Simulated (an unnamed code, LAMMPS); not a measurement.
# Liquid K2Si2O5 at 1350 K (117 atoms): from LDA to hybrid functionals, part 4 of 4

Aim: see how levels and forces of liquid K2Si2O5 at 1350 K (117 atoms) change from semilocal to hybrid functionals, and at what cost.

unnamed code; Kohn-Sham DFT, PBE, PAW (set soft_2), plane waves.

The cell: 26 K, 65 O and 26 Si. The network of bonds at the start is that of the classical potential that made the cell. The Brillouin zone is sampled at Γ only, in a cell whose shortest periodic width is 13 Å.

So far. Step 9 (Functional B3LYP): Forces differ from the reference by 203 meV/Å r.m.s., 9.3 % of their size; the pressure by -1.8 GPa and the gap by +1.2 eV. Step 10 (Other settings): Forces differ from the reference by 210 meV/Å r.m.s., 9.6 % of their size; the pressure by -4.4 GPa and the gap by -0.049 eV.

## (12) The reference in detail (continued)

Electrostatic potential energy in the ac plane at fractional y = 0.278, with atoms of K and O and Si within 0.2 Å of it. With pseudopotentials it is smooth inside the atoms' cores, unlike the true potential.

Ten even steps from '0' (-41 eV) to '9' (9 eV), each cell a mean:
```
9998888999999986100168999998888999989
9999999999999987533578999887556899999
9998889999999998888889999873001689999
9875357899999999999999999873001589999
9740004777999999999999999987556889999
9851015400488999999999999999888999999
9876678510366789999963379999999999999
9767999987534689988830059999999999999
9888999998766325752235699999986689999
8888999999987102610005899999863478999
8767789999999767741137999999876688999
8862148999999999987789999999888889999
9984259999999999999999999999999999999
9999999999999999999999999999999999999
7889999999999999999999988777889999988
2368999999999999999999874212688998863
0048899999999999999999872000478888751
3478999999999999999999985223688898874
8889999999999999999999998878888899988
9999999999999999999999999998887789999
9988778999999999999999999998631258999
9863124799999999999999999998510037999
9851002789999998877889999998742368999
9974235889999987311378999999888899999
```
Columns run along a (13.1 Å; values clipped at the 3rd and 97th percentile), rows up along c (13.1 Å). Atoms in or near the plane, at fractional coordinates: K at (0.70, 0.31), K at (0.12, 0.06), K at (0.48, 0.98), K at (0.78, 0.87), K at (0.82, 0.10), O at (0.59, 0.69), O at (0.24, 0.74), Si at (0.51, 0.59), Si at (0.11, 0.79).

Mean Löwdin charges: K +0.86, O -0.89, Si +1.67 e (they miss 1.1 % of the electrons, so they add up to more than the cell's charge). The largest share in the top eV of filled states is O p (97 % of the projected weight), and in the lowest eV of empty states K s (79 % of the projected weight).

## (13) Structure statistics

Bonds and neighbours are counted at the geometry of the runs.

Density 2.06 g/cm³, 19.21 Å³ an atom.

Pair distribution functions g(r), in bins of 0.2 Å:

| r (Å) | total | O-O | O-K | O-Si | K-K | K-Si | Si-Si |
| --- | --- | --- | --- | --- | --- | --- | --- |
| 1.40 | 0.24 | 0.00 | 0.00 | 0.99 | 0.00 | 0.00 | 0.00 |
| 1.60 | 4.04 | 0.00 | 0.00 | 16.35 | 0.00 | 0.00 | 0.00 |
| 1.80 | 0.89 | 0.00 | 0.00 | 3.61 | 0.00 | 0.00 | 0.00 |
| 2.00 | 0.00 | 0.00 | 0.00 | 0.00 | 0.00 | 0.00 | 0.00 |
| 2.20 | 0.03 | 0.00 | 0.10 | 0.00 | 0.00 | 0.00 | 0.00 |
| 2.40 | 0.68 | 1.64 | 0.72 | 0.00 | 0.00 | 0.00 | 0.00 |
| 2.60 | 1.96 | 5.13 | 1.53 | 0.00 | 0.00 | 0.00 | 0.00 |
| 2.80 | 1.17 | 2.59 | 1.15 | 0.06 | 1.01 | 0.00 | 0.32 |
| 3.00 | 0.75 | 0.43 | 1.35 | 0.06 | 0.31 | 0.57 | 4.06 |
| 3.20 | 0.85 | 0.24 | 1.25 | 0.26 | 1.81 | 0.90 | 4.66 |
| 3.40 | 0.92 | 0.47 | 1.14 | 0.91 | 1.61 | 1.25 | 1.39 |
| 3.60 | 0.92 | 0.42 | 1.06 | 1.11 | 1.02 | 2.03 | 0.00 |
| 3.80 | 1.06 | 0.76 | 0.98 | 1.46 | 1.30 | 1.57 | 0.19 |
| 4.00 | 1.12 | 0.71 | 0.59 | 2.02 | 1.33 | 1.76 | 0.50 |
| 4.20 | 1.27 | 0.79 | 0.90 | 2.31 | 1.47 | 1.35 | 0.58 |
| 4.40 | 1.02 | 1.00 | 0.88 | 1.24 | 0.95 | 1.09 | 0.68 |
| 4.60 | 0.99 | 1.14 | 1.05 | 0.73 | 1.24 | 0.86 | 1.14 |
| 4.80 | 0.93 | 1.38 | 0.94 | 0.48 | 0.80 | 0.64 | 1.04 |
| 5.00 | 1.13 | 1.29 | 1.33 | 0.78 | 1.06 | 1.00 | 1.16 |
| 5.20 | 1.18 | 1.48 | 1.18 | 0.80 | 1.36 | 0.69 | 1.96 |
| 5.40 | 0.91 | 0.99 | 0.94 | 0.69 | 1.00 | 0.82 | 1.44 |
| 5.60 | 0.90 | 0.85 | 1.06 | 0.92 | 0.42 | 0.84 | 0.93 |
| 5.80 | 0.81 | 0.60 | 0.83 | 1.00 | 0.87 | 0.79 | 1.11 |
| 6.00 | 0.93 | 0.91 | 0.96 | 1.06 | 0.74 | 0.77 | 0.74 |
| 6.20 | 0.97 | 0.85 | 1.05 | 1.03 | 0.96 | 1.34 | 0.41 |
| 6.40 | 0.99 | 0.94 | 0.90 | 1.21 | 0.90 | 1.06 | 0.58 |

A closer look about Si100, picked at random: 16 atoms, nearest first, numbered in the order of the input, with positions taken from that point.

| atom | x | y | z | distance (Å) | Löwdin charge (e) | Fx | Fy | Fz (eV/Å) |
| --- | --- | --- | --- | --- | --- | --- | --- | --- |
| Si100 | 0.00 | 0.00 | 0.00 | 0.00 | 1.76 | 2.28 | 4.41 | 0.82 |
| O61 | 0.00 | -1.51 | 0.40 | 1.56 | -0.77 | -1.90 | 0.20 | 0.43 |
| O42 | -0.96 | 1.00 | -0.90 | 1.65 | -0.80 | 1.08 | -2.47 | -0.54 |
| O28 | 1.48 | 0.16 | -0.80 | 1.69 | -0.82 | -1.32 | -0.35 | -0.61 |
| O48 | 0.17 | 0.97 | 1.39 | 1.70 | -0.83 | -1.66 | -3.43 | -1.17 |
| Si104 | 3.05 | 0.05 | -0.35 | 3.07 | 1.74 | 0.31 | -1.55 | 2.22 |
| Si105 | 1.06 | 2.13 | 1.98 | 3.10 | 1.66 | 1.42 | 4.94 | -3.37 |
| Si109 | 0.26 | -2.96 | 0.99 | 3.14 | 1.79 | -2.85 | -3.53 | -1.57 |
| Si116 | -2.42 | 1.75 | -0.99 | 3.14 | 1.68 | -1.84 | -2.77 | 8.70 |
| O91 | 3.07 | -0.25 | 1.30 | 3.34 | -0.80 | -0.27 | -0.10 | 0.10 |
| O45 | 2.17 | 2.60 | 0.70 | 3.46 | -0.86 | -2.67 | -0.51 | 0.47 |
| O31 | -3.15 | -0.83 | 1.42 | 3.55 | -0.91 | -0.28 | 1.19 | 1.17 |
| O85 | -3.60 | 0.50 | -0.85 | 3.73 | -0.86 | -0.40 | 0.64 | -1.50 |
| O62 | -2.66 | 2.62 | 0.34 | 3.75 | -1.00 | -0.16 | 0.58 | -0.39 |
| K16 | 1.00 | 2.70 | -2.44 | 3.77 | 0.85 | 0.37 | 0.04 | -0.60 |
| O39 | 1.24 | -3.57 | -0.05 | 3.78 | -0.83 | -0.92 | 1.04 | -2.76 |

## (14) Summary of results

```
free energy per atom                             : -799.0603 eV/atom
pressure                                         : 3.529 GPa
r.m.s. force component                           : 2.186 eV/Å
gap (highest filled to lowest empty level) : 0.6684 eV
wall time of the 8 DFT runs                      : 4.1 min
```

In words: In order of size, the gap is 0.619 eV (LDA), 0.668 eV (PBE), 0.688 eV (PBEsol), 0.906 eV (r2SCAN), 1.53 eV (HSE06), 1.87 eV (B3LYP) and 2.27 eV (PBE0). Among the changes of functional, dispersion, potentials or spin set against this reference that can be judged, functional PBE0 moves the forces most, by 223 meV/Å r.m.s. (10 %). Left aside here: basis.precision = "f64", hamiltonian.xc = "lda" and scf.eigensolver.kind = "davidson" (210 meV/Å). The gap changes by +0.86 eV with HSE06.

The highest filled and lowest empty levels lie 0.668 eV apart (at Γ alone), but 2 levels are partly filled, by over 2 %, under the smearing.

**Limits.** The force components of 2.2 eV/Å r.m.s. hold both thermal displacement and the mismatch between the potential that made the cell and DFT. The pressure of 3.5 GPa is that of one thermal frame, in which the classical model's bond lengths enter as well as the volume, without the kinetic term.

Measured cost of this study's runs, whether or not they are used above (K2Si2O5, 117 atoms), on shared hosts:

| program | run | level | k-mesh | cutoff | hardware | runs | wall time |
| --- | --- | --- | --- | --- | --- | --- | --- |
| unnamed code | SCF and DOS | PBE | 1×1×1 | 420 eV | 1 × NVIDIA H100 80GB HBM3 with 6 threads of AMD EPYC 7R13 (Zen 3) | 1 | 4 s |
| unnamed code | SCF and DOS | HSE06 | 1×1×1 | 420 eV | 1 × NVIDIA H100 80GB HBM3 with 6 threads of AMD EPYC 7R13 (Zen 3) | 1 | 77 s |
| unnamed code | SCF and DOS | r2SCAN | 1×1×1 | 500 eV | 1 × NVIDIA H100 80GB HBM3 with 6 threads of AMD EPYC 7R13 (Zen 3) | 1 | 5.5 s |
| unnamed code | SCF and DOS | LDA | 1×1×1 | 420 eV | 1 × NVIDIA H100 80GB HBM3 with 6 threads of AMD EPYC 7R13 (Zen 3) | 2 | 4.2 to 4.3 s each |
| unnamed code | SCF and DOS | PBE0 | 1×1×1 | 420 eV | 1 × NVIDIA H100 80GB HBM3 with 6 threads of AMD EPYC 7R13 (Zen 3) | 1 | 70 s |
| unnamed code | SCF and DOS | PBEsol | 1×1×1 | 420 eV | 1 × NVIDIA H100 80GB HBM3 with 6 threads of AMD EPYC 7R13 (Zen 3) | 1 | 3.8 s |
| unnamed code | SCF and DOS | B3LYP | 1×1×1 | 420 eV | 1 × NVIDIA H100 80GB HBM3 with 6 threads of AMD EPYC 7R13 (Zen 3) | 1 | 75 s |

[Logs are printed without paths, hosts, clocks, repeated set-up lines and the standing remarks that a program may print on its own settings, such as how far it seeks lower states.]

[Hosts, paths, dates, database ids (printed as entryN), source tags and the programs' standing remarks are cut or masked in the printed files.]
